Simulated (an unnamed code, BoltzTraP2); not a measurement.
**Band extrema and thermoelectric coefficients of Ca2TeS (invented, CuAu-ordered zincblende type)**

Aim: where do the bands of Ca2TeS (invented, CuAu-ordered zincblende type) have their extrema, how heavy are electrons and holes, and what Seebeck coefficient follows?

Program: the unnamed code. Level of theory: DFT PBE, scalar-relativistic, plane waves, PAW. Results are calculated unless marked as measured.

**1. The starting structure**

Symmetry: P-4m2, No. 115, tetragonal system. The conventional cell has a = 4.842 Å, b = 4.842 Å, c = 6.847 Å, α = 90.00°, β = 90.00°, γ = 90.00°. S has 4 Ca at 2.96 Å nearest. Nearest to Te lie 4 Ca at 2.96 Å. Nearest to Ca lie 2 S at 2.96 Å and 2 Te at 2.96 Å. Farther neighbours and most contacts between anions are not listed.

**2. A first look on a coarse mesh**

A cheap first run: it tells metal from semiconductor and sets the mesh and the occupations of what follows.

input.yaml

```yaml
crystal:
  lattice:
    - [4.84182, 0.0, 0.0]
    - [0.0, 4.84182, 0.0]
    - [0.0, 0.0, 6.84737]
  atoms:
    - { symbol: S, position: [0.0, 0.0, 0.0] }
    - { symbol: Te, position: [0.5, 0.5, 0.5] }
    - { symbol: Ca, position: [0.0, 0.5, 0.25] }
    - { symbol: Ca, position: [0.5, 0.0, 0.75] }
kpoints:
  mp_grid: { grid: [4, 4, 4] }
hamiltonian:
  xc: pbe
scf:
  occupations: { method: gaussian, width: 0.1 }
output:
  forces: true
  stress: true
  eigenvalues: true
```

The run is started by

```console
$ dft run input.yaml --threads 2 --pin off --max-ram 5120MiB --backend cpu --events-out ev --progress --plain --runs-dir out
```

Numbers of over 12 decimals in the logs are rounded to 6 here.

Log:

```text
Engine: dft, aarch64-unknown-linux-gnu
Pseudopotentials: kind: paw
Pseudopotential: S, paw, valence charge 6, recommended cutoff 420 eV (normal), S.paw
Pseudopotential: Te, paw, valence charge 16, recommended cutoff 420 eV (normal), Te.paw
Pseudopotential: Ca, paw, valence charge 10, recommended cutoff 420 eV (normal), Ca.paw
Functional definition: PBE
  parameter kappa = 0.804
  parameter beta = 0.066725
  exchange = pbe_x(kappa = kappa, mu = beta*pi^2/3)
  correlation = pbe_c(beta = beta)
Crystal: 4 atoms, lattice volume = 160.524 Å³
Basis set: ecut = 420 eV, 3059 PW (Γ), exchange–correlation on 72×72×96 points (8 copies of the dense FFT grid, shifted against one another)
Bands: 26, of which v1, the nominal top of the filled ones, is band 21 counted from 1 (20 counted from 0)
Symmetry: 8 space group operations
Space group: P-4m2 (ITA 115), of the structure as read, at distance tolerance 5.4e-5 Å
k-points: 18 of 64 (time reversal used)
Non-local potential: S, projectors of the file, l = 0: 2, l = 1: 2, l = 2: 2
Non-local potential: Te, projectors of the file, l = 0: 2, l = 1: 2, l = 2: 2, l = 3: 2
Non-local potential: Ca, projectors of the file, l = 0: 3, l = 1: 2, l = 2: 2
PAW form: soft (Blöchl's): semilocal exchange-correlation on the pseudo side does not see the compensation charge
PAW one-centre angular grid: S, 110 points (default); XC on 64 Gauss nodes
PAW one-centre angular grid: Te, 590 points (default); XC on 64 Gauss nodes
PAW one-centre angular grid: Ca, 110 points (default); XC on 64 Gauss nodes
Initial density: superposition of atomic densities (neutral atoms: chi_scale 0, normalization atom), corrected by the library's trained network
Initial wavefunctions: pseudopotential atomic-orbital guess
Functional: x = pbe(κ = 0.804, μ = 0.219515), c = pbe(β = 0.066725)
SCF iter   1: F=—  HF=-11521.885294 eV  |F-HF|=—  |Δ(HF+E_count)|=         —  Δρ=1.58e-3  dr2=1.22e-2  ethr=1.77e-3  ⟨swp⟩=9.5  Hψ=2670  notcnv=0
preconditioner: auto → Resta (q_TF=auto, 2.182 Å⁻¹)  ε∞=3.7  [insulator: Δε(μ)=3.115 eV  Ē_g=7.106 eV  σ=0.100 eV  W_gap=1.00  n_scr=28 (ndim 8)  ℏωp=11.7 eV  f_vac=0.146  D(μ)=0.00/eV (n_scr^D=0)  ε∞_Penn≈3.7]
SCF iter   2: F=—  HF=-11521.883573 eV  |F-HF|=—  |Δ(HF+E_count)|=   1.72e-3  Δρ=5.59e-4  dr2=1.65e-3  ethr=2.90e-5  ⟨swp⟩=2.0  Hψ=770  notcnv=0  defer=1
SCF iter   3: F=—  HF=-11521.883398 eV  |F-HF|=—  |Δ(HF+E_count)|=   1.75e-4  Δρ=2.50e-4  dr2=3.34e-4  ethr=3.92e-6  ⟨swp⟩=2.0  Hψ=596  notcnv=0  defer=1
SCF iter   4: F=—  HF=-11521.883405 eV  |F-HF|=—  |Δ(HF+E_count)|=   7.63e-6  Δρ=8.09e-5  dr2=1.96e-5  ethr=7.95e-7  ⟨swp⟩=2.2  Hψ=637  notcnv=0  defer=1
SCF iter   5: F=—  HF=-11521.883503 eV  |F-HF|=—  |Δ(HF+E_count)|=   9.78e-5  Δρ=2.53e-5  dr2=1.94e-6  ethr=4.66e-8  ⟨swp⟩=2.0  Hψ=665  notcnv=0  defer=1
SCF iter   6: F=—  HF=-11521.883505 eV  |F-HF|=—  |Δ(HF+E_count)|=   2.40e-6  Δρ=7.42e-6  dr2=1.65e-7  ethr=4.61e-9  ⟨swp⟩=2.1  Hψ=648  notcnv=0  defer=1
SCF iter   7: F=-11521.883506 eV  HF=-11521.883506 eV  |F-HF|=8.23e-9  |Δ(HF+E_count)|=   3.63e-7  Δρ=1.84e-6  dr2=6.75e-9  ethr=2.38e-10  ⟨swp⟩=11.1  Hψ=2223  notcnv=0
SCF 1 converged in 7 iterations: F = -11521.883506 eV  dr2 = 6.75e-9
  greatest PAW one-centre occupation: 0.998 electrons in one spin orbital (limit 2), on the Te atom at site 1 (counted from 0), in its partial waves of l = 2
SCF converged after 7 iterations
Free energy (F): -11521.883506 eV
Harris-Foulkes:  -11521.883506 eV  (|F-HF|=8.23e-9)
Internal energy: -11521.883506 eV  (E = F + TS)
E sigma→0 (E₀):  -11521.883506 eV
Fermi energy:    3.979222 eV
--- Per-component energies (eV) ---
  E_band       = -689.526147
  E_kinetic    = 840.699610
  E_local      = -3897.012464  (includes V_loc(G=0)·N_el)
  E_nonlocal   = -154.541811
  E_hartree    = 1785.060775
  E_xc         = -495.867782
  E_vxc        = -533.769212  (∫ρ·V_xc dr)
  E_paw        = -6979.846231  (= ΣΔE_a)
  E_vpaw       = -515.023375  (= ΣTr[D̂ρ^β])
  E_aug_tail   = -0.000202  (compensation charges beyond the density's cutoff)
  E_ewald      = -2620.375401
  E_smearing   = -0.000000  (= −TS)
  E_closure    = -0.000000  (closes the sum)
  Σ components = -11521.883506   (vs F -11521.883506, Δ=0.00e0)
--- Forces (eV/Å), atoms counted from 1 ---
  atom   1  S      0.00000000     0.00000000     0.00000000
  atom   2  Te     0.00000000     0.00000000     0.00000000
  atom   3  Ca     0.00000000     0.00000000    -1.37406422
  atom   4  Ca     0.00000000     0.00000000     1.37406422
  max |Σ_I F_I| component: 2.22e-16 eV/Å
--- Stress (GPa, compression-positive) ---
       -1.185075       0.000000      -0.000000
        0.000000      -1.185075       0.000000
       -0.000000       0.000000      -1.221104
  P = ⅓ Tr σ = -1.1971 GPa (-11.971 kbar)
--- Band table (eV; the first three rows and the last of 18) ---
  k-point 0: bands = [... 17 lower, 2.2285, 2.3556, 2.4165, 2.4165, 5.4901, 5.7078, 6.8675, 7.3182, ... 1 higher]
  k-point 1: bands = [... 17 lower, 2.2251, 2.2251, 2.4136, 2.4136, 5.8329, 6.0869, 6.9708, 7.3419, ... 1 higher]
  k-point 2: bands = [... 17 lower, 2.2217, 2.2217, 2.4106, 2.4106, 6.1496, 6.5456, 7.2947, 7.4143, ... 1 higher]
  k-point 17: bands = [... 17 lower, 1.9419, 1.9419, 2.1545, 2.3516, 5.7434, 6.1320, 6.9395, 6.9395, ... 1 higher]
```

Wall time 3.8 s (2 threads of Arm Neoverse V1, shared host); peak memory 0.37 GiB.

A gap read on the k-mesh alone can miss the band edges.

This step gave:

* free energy: -11521.8835 eV
* pressure: -1.197 GPa
* energy per atom: -2880.4709 eV
* volume per atom: 40.13 Å³
* VBM k: 0, -0.5, 0
* CBM k: 0, 0, 0
* gap on the ground-state mesh: 3.025 eV
* direct gap on the ground-state mesh: 3.074 eV

Force by atom:

```tsv
atom	x (eV/Å)	y (eV/Å)	z (eV/Å)	size
S1	0.00	0.00	0.00	0.00
Te2	0.00	0.00	0.00	0.00
Ca3	0.00	0.00	-1.37	1.37
Ca4	0.00	0.00	1.37	1.37
```

The cell starts stretched (-1.2 GPa), and the mesh shows a gap of 3.03 eV.

**3. Rough relaxation**

The start is far from rest, so a rough relaxation on the coarse mesh comes first.

Changes to input.yaml since step 2:

```diff
@@ -20 +20,6 @@
   eigenvalues: true
+relax:
+  adjacent_minimum: "off"
+  f_tol: 0.05
+  max_steps: 80
+  cell: { stress_tol: 0.5 }
```

Log:

```text
[...]
Crystal: 4 atoms, lattice volume = 160.524 Å³
Basis set: ecut = 420 eV, 3059 PW (Γ), exchange–correlation on 72×72×96 points (8 copies of the dense FFT grid, shifted against one another)
Bands: 26, of which v1, the nominal top of the filled ones, is band 21 counted from 1 (20 counted from 0)
Symmetry: 8 space group operations
[...]
k-points: 18 of 64 (time reversal used)
[...]
SCF iter   1: F=—  HF=-11521.885294 eV  |F-HF|=—  |Δ(HF+E_count)|=         —  Δρ=1.58e-3  dr2=1.22e-2  ethr=1.77e-3  ⟨swp⟩=9.5  Hψ=2670  notcnv=0
[...]
SCF iter   7: F=-11521.883506 eV  HF=-11521.883506 eV  |F-HF|=8.23e-9  |Δ(HF+E_count)|=   3.63e-7  Δρ=1.83e-6  dr2=6.72e-9  ethr=2.38e-10  ⟨swp⟩=11.1  Hψ=2223  notcnv=0
SCF 1 converged in 7 iterations: F = -11521.883506 eV  dr2 = 6.72e-9
[...]
relax step   1: F+E_penalty+E_count = -11521.88350575 eV  Δ(F+E_penalty+E_count) = +0.000e0 eV  max|allowed force component| = 1.374e0 eV/Å  Δτ_max = 0.0000 Å  P = -1.197 GPa  Ω = 160.524 Å³  (7 SCF iters, dr2 threshold 1.00e-7 eV, accepted)
Crystal: 4 atoms, lattice volume = 157.513 Å³
Basis set: ecut = 420 eV, 3043 PW (Γ), exchange–correlation on 72×72×96 points (8 copies of the dense FFT grid, shifted against one another)
[...]
iter 1 solved again at ethr=2.60e-4 eV; its pass at ethr=3.10e-3 eV (dr2=1.09e-1 eV) is discarded
[...]
SCF iter   7: F=-11522.225238 eV  HF=-11522.225237 eV  |F-HF|=2.13e-7  |Δ(HF+E_count)|=   2.01e-6  Δρ=7.55e-6  dr2=1.63e-7  ethr=9.52e-10  ⟨swp⟩=8.4  Hψ=2229  notcnv=0
SCF 2 converged in 7 iterations: F = -11522.225238 eV  dr2 = 1.63e-7
relax step   2: F+E_penalty+E_count = -11522.22523761 eV  Δ(F+E_penalty+E_count) = -3.417e-1 eV  max|allowed force component| = 2.396e-1 eV/Å  Δτ_max = 0.1957 Å  P = -1.420 GPa  Ω = 157.513 Å³  energy of the carried Pulay correction = +1.359e-4 eV  (7 SCF iters, dr2 threshold 4.00e-7 eV, accepted)
Crystal: 4 atoms, lattice volume = 151.128 Å³
Basis set: ecut = 420 eV, 2951 PW (Γ), exchange–correlation on 72×72×96 points (8 copies of the dense FFT grid, shifted against one another)
[...]
SCF iter   6: F=-11522.270991 eV  HF=-11522.270991 eV  |F-HF|=1.72e-7  |Δ(HF+E_count)|=   2.00e-6  Δρ=9.69e-6  dr2=2.89e-7  ethr=9.52e-10  ⟨swp⟩=8.4  Hψ=2303  notcnv=0
SCF 3 converged in 6 iterations: F = -11522.270991 eV  dr2 = 2.89e-7
relax step   3: F+E_penalty+E_count = -11522.27099150 eV  Δ(F+E_penalty+E_count) = -4.575e-2 eV  max|allowed force component| = 8.658e-2 eV/Å  Δτ_max = 0.0567 Å  P = -0.362 GPa  Ω = 151.128 Å³  energy of the carried Pulay correction = +4.327e-4 eV  (6 SCF iters, dr2 threshold 4.00e-7 eV, accepted)
[...]
relax step   4: F+E_penalty+E_count = -11522.27445337 eV  Δ(F+E_penalty+E_count) = -3.462e-3 eV  max|allowed force component| = 1.374e-2 eV/Å  Δτ_max = 0.0086 Å  P = -0.041 GPa  Ω = 149.597 Å³  energy of the carried Pulay correction = +5.057e-4 eV  (5 SCF iters, dr2 threshold 4.00e-7 eV, accepted)
Basis set: ecut = 420 eV, 2895 PW (Γ), exchange–correlation on 64×64×90 points (8 copies of the dense FFT grid, shifted against one another)
[...]
SCF iter   5: F=-11522.273968 eV  HF=-11522.273968 eV  |F-HF|=3.31e-10  |Δ(HF+E_count)|=   1.26e-8  Δρ=3.21e-7  dr2=2.83e-10  ethr=9.52e-12  ⟨swp⟩=6.4  Hψ=1873  notcnv=0
SCF 5 converged in 5 iterations: F = -11522.273968 eV  dr2 = 2.83e-10
relax step   5: F+E_penalty+E_count = -11522.27396843 eV  Δ(F+E_penalty+E_count) = +4.849e-4 eV  max|allowed force component| = 1.386e-2 eV/Å  Δτ_max = 0.0000 Å  P = -0.043 GPa  Ω = 149.597 Å³  stress off target by 1.26e-1 GPa  SCF on the basis re-selected at this cell (its energy is not comparable with the rows above)  (5 SCF iters)
basis re-selected at this cell: Δ(F+E_penalty+E_count) = +4.849e-4 eV, ΔP = -0.001 GPa vs the last step (what re-selecting the basis moved, of the pressure what is left beyond the Pulay correction that the steps carried, after the strain that the cell walked since its last selection, with what the two solves' SCF thresholds leave and, on support functions, any second-order correction that the steps lacked; it is no measure of the basis error at this ecutwfc). The dense FFT grid was sized anew with the basis: this SCF ran on 32×32×45 points, the steps before it on 36×36×48, so part of this shift can come from that change (see relax.cell in the input reference). [rest of the remark cut]
SCF converged after 5 iterations
Free energy (F): -11522.273968 eV
[...]
Internal energy: -11522.273968 eV  (E = F + TS)
E sigma→0 (E₀):  -11522.273968 eV
Fermi energy:    4.543152 eV
[...]
--- Forces (eV/Å), atoms counted from 1 ---
  atom   1  S     -0.00000000     0.00000000     0.00000000
  atom   2  Te     0.00000000    -0.00000000    -0.00000000
  atom   3  Ca     0.00000000    -0.00000000     0.01386016
  atom   4  Ca     0.00000000    -0.00000000    -0.01386016
  max |Σ_I F_I| component: 2.47e-16 eV/Å
--- Stress (GPa, compression-positive) ---
       -0.001152      -0.000000      -0.000000
       -0.000000      -0.001152       0.000000
       -0.000000       0.000000      -0.126061
  P = ⅓ Tr σ = -0.0428 GPa (-0.428 kbar)
--- Band table (eV; the first three rows and the last of 18) ---
  k-point 0: bands = [... 17 lower, 2.2178, 2.7639, 3.3567, 3.3567, 5.6004, 6.7483, 7.4897, 7.9067, ... 1 higher]
  k-point 1: bands = [... 17 lower, 2.2159, 2.4437, 3.3480, 3.3480, 6.1309, 7.0074, 7.8222, 7.8731, ... 1 higher]
  k-point 2: bands = [... 17 lower, 2.2141, 2.2141, 3.3394, 3.3394, 6.8028, 7.1092, 8.0539, 8.0876, ... 1 higher]
  k-point 17: bands = [... 17 lower, 2.4620, 2.4620, 2.5508, 2.8141, 6.2158, 6.7358, 7.4465, 7.4465, ... 1 higher]
--- Relaxed structure (4 steps of the walk, 4 accepted, 1 SCFs on fresh bases) ---
  F+E_penalty+E_count = -11522.27396843 eV   max|allowed force component| = 1.386e-2 eV/Å   (the final SCF, on the basis selected at the relaxed cell)
  cell:  # Å, volume = 149.5968 Å³
    - [4.728378, 0, 0]
    - [0, 4.728378, 0.0]
    - [0, 0.0, 6.691109]
  atoms:
    - { symbol: S, position: [0, 0, -2.0267325714565528e-18] }
    - { symbol: Te, position: [0.500000, 0.500000, 0.500000] }
    - { symbol: Ca, position: [0, 0.500000, 0.214402] }
    - { symbol: Ca, position: [0.500000, 0, 0.785598] }
```

Elapsed: 20 s, on 2 threads; peak memory 0.4 GiB.

Relaxation path:

```tsv
step	energy less that of the first step (eV)	largest force component (eV/Å)	pressure (GPa)	volume (Å³)
1	0.0000	1.3741	-1.20	160.52
2	-0.3417	0.2396	-1.42	157.51
3	-0.3875	0.0866	-0.36	151.13
4	-0.3909	0.0137	-0.04	149.60
5*	-0.3905	0.0139	-0.04	149.60
```

Relaxation steps marked * repeat the geometry before them on a plane-wave basis chosen anew for their cell, so energy and pressure can jump there.

The run keeps the 8 symmetry operations that it works with, so distortions that break them were not tested.

```tsv
conventional cell, symmetrised	before	after	change
a (Å)	4.842	4.728	-2.3 %
b (Å)	4.842	4.728	-2.3 %
c (Å)	6.847	6.691	-2.3 %
volume (Å³/atom)	40.13	37.40	-6.8 %
```

The atoms that moved most (Å, as changes of fractional coordinates times the final cell):

```tsv
atom	dx	dy	dz	length
Ca3	0.000	0.000	-0.238	0.238
Ca4	0.000	0.000	0.238	0.238
```

Final coordinates:

```xyz
4
Lattice="4.7284 0.0000 0.0000 0.0000 4.7284 0.0000 0.0000 0.0000 6.6911" Properties=species:S:1:pos:R:3 pbc="T T T"
S     0.0000    0.0000    0.0000
Te    2.3642    2.3642    3.3456
Ca    0.0000    2.3642    1.4346
Ca    2.3642    0.0000    5.2565
```

Numbers from this step:

```yaml
free_energy: -11522.2740 eV
pressure: -0.04279 GPa
energy_per_atom: -2880.5685 eV
volume_per_atom: 37.40 Å³
gap_on_the_ground_state_mesh: 2.118 eV
direct_gap_on_the_ground_state_mesh: 2.244 eV
```

The relaxation ends with a largest force component of 0.014 eV/Å and a pressure of -0.04 GPa.

(Part 1 of 3 ends here.)

[Launcher and loader lines and one remark on files are left out of these logs.]

[Logs are printed without paths, hosts, clocks, repeated set-up lines and the standing remarks that a program may print on its own settings, such as how far it seeks lower states.]

[Hosts, paths, dates, database ids (printed as entryN), source tags and the programs' standing remarks are cut or masked in the printed files.]
